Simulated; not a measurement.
# What other settings do to the phonons of LaBr3 (model cell, started as ReO3 type)

Aim: a phonon run on LaBr3 (model cell, started as ReO3 type) at the usual settings, then tests of other inputs against it.

Main program and level: unnamed code; DFT r2SCAN, scalar-relativistic, plane waves, PAW.

The structure was built from a prototype and need not be the compound's stable phase.

## 1. The starting structure

Symmetry: Pm-3m, No. 221, cubic system. Conventional cell: a = 5.871 Å, b = 5.871 Å, c = 5.871 Å, α = 90.00°, β = 90.00°, γ = 90.00°. Nearest to La lie 6 Br at 2.94 Å. Nearest to Br lie 2 La at 2.94 Å. Farther neighbours and most contacts between anions are not listed.

## 2. Modes at Γ

The cell comes from relaxations at this level that are not shown. The zone centre is the only wavevector solved here; it holds the modes that light can see, as far as symmetry allows. The response to a homogeneous field gives the Born charges and the dielectric tensor.

File input.yaml:

```yaml
crystal:
  lattice:
    - [5.8714229559, 0.0, 0.0]
    - [0.0, 5.8714229559, 0.0]
    - [0.0, 0.0, 5.8714229559]
  atoms:
    - { symbol: La, position: [0.0, 0.0, 0.0] }
    - { symbol: Br, position: [0.5, 0.0, 0.0] }
    - { symbol: Br, position: [0.0, 0.5, 0.0] }
    - { symbol: Br, position: [0.0, 0.0, 0.5] }
kpoints:
  mp_grid: { grid: [6, 6, 6] }
hamiltonian:
  xc: r2scan
scf:
  occupations: { method: fixed }
output:
  eigenvalues: true
phonons:
  method: dfpt
  dielectric: true
  rigid_motions: translations
```

Command:

```sh
dft run input.yaml --threads 4 --pin off --max-ram 7168MiB --backend cpu --events-out ev --progress --plain --runs-dir out
```

Numbers of over 12 decimals in the logs are rounded to 6 here.

The program printed:

```text
Engine: dft, aarch64-unknown-linux-gnu
Pseudopotentials: kind: paw
Pseudopotential: La, paw, valence charge 11, recommended cutoff 500 eV (meta_gga), La.paw
Pseudopotential: Br, paw, valence charge 7, recommended cutoff 500 eV (meta_gga), Br.paw
Functional definition: r2SCAN
  parameter k0 = 0.174
  parameter k1 = 0.065
  parameter a1 = 4.9479
  exchange = r2scan_x(k0 = k0, k1 = k1, a1 = a1)
  correlation = r2scan_c
Crystal: 4 atoms, lattice volume = 202.409 Å³
Basis set: ecut = 500 eV, 5137 PW (Γ), exchange–correlation on 225×225×225 points (125 copies of the dense FFT grid, shifted against one another)
Bands: 20, of which v1, the nominal top of the filled ones, is band 16 counted from 1 (15 counted from 0)
Symmetry: 48 space group operations
k-points: 80 of 216 (irreducible under 2 space group operations, time reversal used)
Non-local potential: La, projectors of the file, l = 0: 3, l = 1: 2, l = 2: 2, l = 3: 3
Non-local potential: Br, projectors of the file, l = 0: 2, l = 1: 2, l = 2: 2
PAW form: soft (Blöchl's): semilocal exchange-correlation on the pseudo side does not see the compensation charge
PAW frozen core: La, regenerated for the run's functional (the file was generated under x = pbe(κ = 0.804, μ = 0.219515), c = pbe(β = 0.066725))
PAW frozen core: Br, regenerated for the run's functional (the file was generated under x = pbe(κ = 0.804, μ = 0.219515), c = pbe(β = 0.066725))
PAW one-centre angular grid: La, 974 points (default); XC on 160 Gauss nodes
PAW one-centre angular grid: Br, 302 points (default); XC on 160 Gauss nodes
Initial density: superposition of atomic densities (neutral atoms: chi_scale 0, normalization atom), corrected by the library's trained network
Initial wavefunctions: pseudopotential atomic-orbital guess
Functional: x = r2scan, c = r2scan; τ floored in thin density (d = 2e-4 eV/Å³)
SCF iter   1: F=—  HF=-14651.898939 eV  |F-HF|=—  |Δ(HF+E_count)|=         —  Δρ=5.23e-3  dr2=1.27e-1  dr2_τ=1.32e-2  ethr=1.77e-3  ⟨swp⟩=4.8  Hψ=6880  notcnv=0  defer=39
preconditioner: auto → Resta (q_TF=auto, 2.006 Å⁻¹)  ε∞=2.7  [insulator: Δε(μ)=4.296 eV  Ē_g=11.017 eV  n_scr=26 (ndim 8)  ℏωp=14.3 eV  f_vac=0.275  ε∞_Penn≈2.7  vacuum switching on, ρ_ref=8.8e-3 e/Å³]
SCF iter   2: F=—  HF=-14651.902546 eV  |F-HF|=—  |Δ(HF+E_count)|=   3.61e-3  Δρ=1.51e-3  dr2=9.87e-3  dr2_τ=1.22e-3  ethr=3.97e-4  ⟨swp⟩=3.0  Hψ=4061  notcnv=0  defer=37
SCF iter   3: F=—  HF=-14651.903348 eV  |F-HF|=—  |Δ(HF+E_count)|=   8.02e-4  Δρ=4.88e-4  dr2=7.39e-4  dr2_τ=2.77e-5  ethr=3.09e-5  ⟨swp⟩=3.9  Hψ=3476  notcnv=0  defer=148
SCF iter   4: F=—  HF=-14651.903998 eV  |F-HF|=—  |Δ(HF+E_count)|=   6.50e-4  Δρ=8.84e-5  dr2=4.74e-5  dr2_τ=1.06e-6  ethr=2.31e-6  ⟨swp⟩=2.2  Hψ=3188  notcnv=0  defer=83
SCF iter   5: F=—  HF=-14651.904030 eV  |F-HF|=—  |Δ(HF+E_count)|=   3.19e-5  Δρ=2.28e-5  dr2=1.25e-6  dr2_τ=6.25e-8  ethr=1.48e-7  ⟨swp⟩=2.0  Hψ=2850  notcnv=0  defer=83
SCF iter   6: F=—  HF=-14651.903998 eV  |F-HF|=—  |Δ(HF+E_count)|=   3.16e-5  Δρ=4.01e-6  dr2=3.32e-8  dr2_τ=1.59e-9  ethr=3.92e-9  ⟨swp⟩=2.0  Hψ=2880  notcnv=0  defer=14
SCF iter   7: F=—  HF=-14651.903998 eV  |F-HF|=—  |Δ(HF+E_count)|=   5.85e-8  Δρ=5.52e-7  dr2=8.62e-10  dr2_τ=7.53e-11  ethr=1.04e-10  ⟨swp⟩=2.0  Hψ=2880  notcnv=0  defer=14
SCF iter   8: F=-14651.903998 eV  HF=-14651.903998 eV  |F-HF|=2.00e-11  |Δ(HF+E_count)|=  7.73e-10  Δρ=1.26e-7  dr2=3.92e-11  dr2_τ=1.33e-12  ethr=1.00e-12  ⟨swp⟩=12.7  Hψ=12031  notcnv=0
SCF 1 converged in 8 iterations: F = -14651.903998 eV  dr2 = 3.92e-11
  greatest PAW one-centre occupation: 0.967 electrons in one spin orbital (limit 2), on the La atom at site 0 (counted from 0), in its partial waves of l = 0
DFPT response loops at Γ: preconditioner auto → none (the input reference at scf.mixing.eps_inf says where Resta's filter doesn't serve); β = 0.50; Broyden in place of MSR1
── the response to a field inside a basis, on 6×6×6 k-points: an SCF that follows is theirs, and a resumed run solves both again ──
Bands: 17, of which v1, the nominal top of the filled ones, is band 16 counted from 1 (15 counted from 0)
k-points: 10 of 216
Initial density: handed on by an earlier stage of this run
Initial wavefunctions: pseudopotential atomic-orbital guess (no wavefunctions were taken with the density)
Eigensolver: Dense (10 Hₖ)
SCF iter   1: F=—  HF=-14651.886694 eV  |F-HF|=—  |Δ(HF+E_count)|=         —  Δρ=8.46e-5  dr2=3.31e-6  dr2_τ=2.61e-6  ethr=1.00e-1
preconditioner: auto → Resta (q_TF=auto, 2.006 Å⁻¹)  ε∞=2.9  [insulator: Δε(μ)=4.036 eV  Ē_g=10.421 eV  n_scr=26 (ndim 8)  ℏωp=14.3 eV  f_vac=0.274  ε∞_Penn≈2.9]
SCF iter   2: F=—  HF=-14651.886705 eV  |F-HF|=—  |Δ(HF+E_count)|=   1.05e-5  Δρ=4.59e-5  dr2=1.07e-6  dr2_τ=7.99e-7  ethr=1.04e-8
SCF iter   3: F=-14651.886708 eV  HF=-14651.886708 eV  |F-HF|=1.87e-8  |Δ(HF+E_count)|=   3.50e-6  Δρ=2.34e-6  dr2=1.32e-8  dr2_τ=2.16e-9  ethr=3.35e-9
SCF 1 converged in 3 iterations: F = -14651.886708 eV  dr2 = 1.32e-8
DFPT response loops at Γ: mixed as the last ones told, above
SCF converged after 8 iterations
Free energy (F): -14651.903998 eV
Harris-Foulkes:  -14651.903998 eV  (|F-HF|=2.00e-11)
Internal energy: -14651.903998 eV  (E = F + TS)
E sigma→0 (E₀):  -14651.903998 eV
Fermi energy:    -0.552502 eV
--- Per-component energies (eV) ---
  E_band       = -274.615165
  E_kinetic    = 591.644491
  E_local      = -1838.921271  (includes V_loc(G=0)·N_el)
  E_nonlocal   = 305.028862
  E_hartree    = 620.783898
  E_xc         = -884.310529
  E_vxc        = -504.130578  (∫ρ·V_xc dr)
  E_paw        = -12248.932234  (= ΣΔE_a)
  E_vpaw       = -95.898816  (= ΣTr[D̂ρ^β])
  E_aug_tail   = -0.000000  (compensation charges beyond the density's cutoff)
  E_vtau       = 26.094486  (kinetic-family band-sum trace: ∫τ·v_τ [+ j·A + Jᵃ·Aᵃ] dr)
  E_ewald      = -1196.791146
  E_core_change = -0.406069  (= ΣΔE_core)
  E_smearing   = -0.000000  (= −TS)
  E_closure    = 0.000000  (closes the sum)
  Σ components = -14651.903998   (vs F -14651.903998, Δ=0.00e0)
--- Band table (eV; the first three rows and the last of 80) ---
  k-point 0: bands = [... 12 lower, -1.0937, -1.0788, -1.0788, -1.0788, 3.4810, 3.4810, 3.4810, 3.4970]
  k-point 1: bands = [... 12 lower, -1.1664, -1.0956, -1.0859, -1.0859, 3.4852, 3.4887, 3.4887, 3.4997]
  k-point 2: bands = [... 12 lower, -1.3320, -1.1285, -1.0841, -1.0841, 3.4893, 3.4924, 3.4924, 3.5095]
  k-point 79: bands = [... 12 lower, -2.1250, -0.5525, -0.5525, -0.5525, 3.4364, 3.4364, 3.4364, 3.4416]
--- Phonons (Γ-DFPT): 3 representative perturbations + reference, on 80 of 216 k-points (Σ response iterations 19) ---
  k mesh reduced under 2 symmetry operations, with k and −k counted as one. Each operation leaves every solved perturbation unchanged. A smaller set is not considered because the functional reads the kinetic-energy density
  ASR residual: 4.602e-5 → 0.000e0 eV/Å²; symmetrization residual: 2.611e-5 eV/Å²
  ASR residual per site (eV/Å²): 1.32e-5 4.60e-5 4.60e-5 4.60e-5
  Γ frequencies (cm⁻¹): 0.00 0.00 0.00 27.30 27.30 27.30 40.13 40.13 40.13 148.17 148.17 148.17
  ε∞ (high-frequency dielectric tensor):
        2.840057     0.000000     0.000000
        0.000000     2.840057     0.000000
        0.000000     0.000000     2.840057
  ε⁰ (static dielectric tensor: ions relaxed, cell fixed):
       10.323352     0.000000    -0.000000
        0.000000    10.323352     0.000000
       -0.000000     0.000000    10.323352
  ε⁰ − ε∞ (ionic part):
        7.483295     0.000000    -0.000000
        0.000000     7.483295     0.000000
       -0.000000     0.000000     7.483295
  softest optical mode at Γ: 27.30 cm⁻¹; the repairs (sum rule, projections) moved no ω² at Γ by more than (1.11 cm⁻¹)²
  Born effective charges Z* (e; rows j = field, columns β = displacement):
    site 0:
         4.44149   -0.00000   -0.00000
         0.00000    4.44149    0.00000
        -0.00000    0.00000    4.44149
    site 1:
        -3.46689   -0.00000   -0.00000
         0.00000   -0.48730    0.00000
        -0.00000    0.00000   -0.48730
    site 2:
        -0.48730   -0.00000   -0.00000
         0.00000   -3.46689    0.00000
         0.00000    0.00000   -0.48730
    site 3:
        -0.48730    0.00000    0.00000
        -0.00000   -0.48730    0.00000
        -0.00000    0.00000   -3.46689
  Z* charge neutrality: 3.230e-3 e pre-enforcement
  solved inside a basis spanned on kpoints, on 6×6×6 k-points, its susceptibility summed on 10×10×10: ε∞ is read to err by 9.1e-3, Z* by 1.9e-2 e (field_mesh: kpoints solves on kpoints); Z* is corrected for what the basis lacks
  optical modes at Γ without the LO–TO term, one row a degenerate level:
      ω (cm⁻¹)  modes    IR ((D/Å)²/amu)
         27.30      3             0.0000
         40.13      3             2.0682
        148.17      3            18.5835
  optical modes at Γ + LO–TO along q̂ = [1.0000, 0.0000, 0.0000]:
      ω (cm⁻¹)  modes    IR ((D/Å)²/amu)
         27.30      3             0.0000
         40.13      2             1.3788
         52.67      1             0.1381
        148.17      2            12.3890
        215.25      1             6.7458
  optical modes at Γ + LO–TO along q̂ = [0.0000, 1.0000, 0.0000]:
      ω (cm⁻¹)  modes    IR ((D/Å)²/amu)
         27.30      3             0.0000
         40.13      2             1.3788
         52.67      1             0.1381
        148.17      2            12.3890
        215.25      1             6.7458
  optical modes at Γ + LO–TO along q̂ = [0.0000, 0.0000, 1.0000]:
      ω (cm⁻¹)  modes    IR ((D/Å)²/amu)
         27.30      3             0.0000
         40.13      2             1.3788
         52.67      1             0.1381
        148.17      2            12.3890
        215.25      1             6.7458
```

It took 2.9 min on 4 threads of Arm Neoverse V2, shared host; peak memory 4.3 GiB; 11 min of CPU time.

This step gave:

```
gap on the k-mesh                                       : 3.989 eV
volume per atom                                         : 50.60 Å³
sum-rule residual before enforcement                    : 4.60e-5 eV/Å²
miss of the charge sum rule                             : 0.003230 e
estimated error of the dielectric tensor                : 0.009070
estimated error of the Born charges                     : 0.01888 e
point group                                             : m-3m
highest optical mode at the zone centre (no LO-TO term) : 148.2 cm⁻¹
lowest optical zone-centre mode                         : 27.3 cm⁻¹
mean high-frequency dielectric constant                 : 2.840
largest Born charge (third of the trace)                : 4.441 e
mean static dielectric constant                         : 10.32
top of the zone-centre spectrum with the field          : 215.2 cm⁻¹
```

Without the LO-TO term. Patterns of degenerate modes are one choice out of their space. Modes at Γ, with each element's share of the kinetic energy:

| mode | frequency (cm⁻¹) | symmetry | La % | Br % |
| --- | --- | --- | --- | --- |
| 1 | 0.0 | acoustic | 37 | 63 |
| 2 | 0.0 | acoustic | 37 | 63 |
| 3 | 0.0 | acoustic | 37 | 63 |
| 4 | 27.3 | T2u | 0 | 100 |
| 5 | 27.3 | T2u | 0 | 100 |
| 6 | 27.3 | T2u | 0 | 100 |
| 7 | 40.1 | T1u | 35 | 65 |
| 8 | 40.1 | T1u | 35 | 65 |
| 9 | 40.1 | T1u | 35 | 65 |
| 10 | 148.2 | T1u | 28 | 72 |
| 11 | 148.2 | T1u | 28 | 72 |
| 12 | 148.2 | T1u | 28 | 72 |

Displacements in mode 5 (27.3 cm⁻¹), the largest set to 1:
```
La1  0.00  0.00  0.00
Br2  0.00 -0.68 -1.00
Br3  0.01  0.00  1.00
Br4 -0.01  0.68  0.00
```

Displacements in mode 12 (148.2 cm⁻¹), the largest set to 1:
```
La1  0.00  0.00 -0.48
Br2  0.00  0.00 -0.09
Br3  0.00  0.01 -0.09
Br4  0.00  0.00  1.00
```

Before it was imposed, the acoustic sum rule was missed by 4.6e-5 eV/Å² and the charge sum rule by 0.0032 e. Small misses are needed for a sound result but don't prove that mesh and cutoff are converged. The lowest optical mode is real, 27.3 cm⁻¹.

(Continued in part 2 of 2.)

[Logs are printed without paths, hosts, clocks, repeated set-up lines and the standing remarks that a program may print on its own settings, such as how far it seeks lower states.]

[Hosts, paths, dates, database ids (printed as entryN), source tags and the programs' standing remarks are cut or masked in the printed files.]
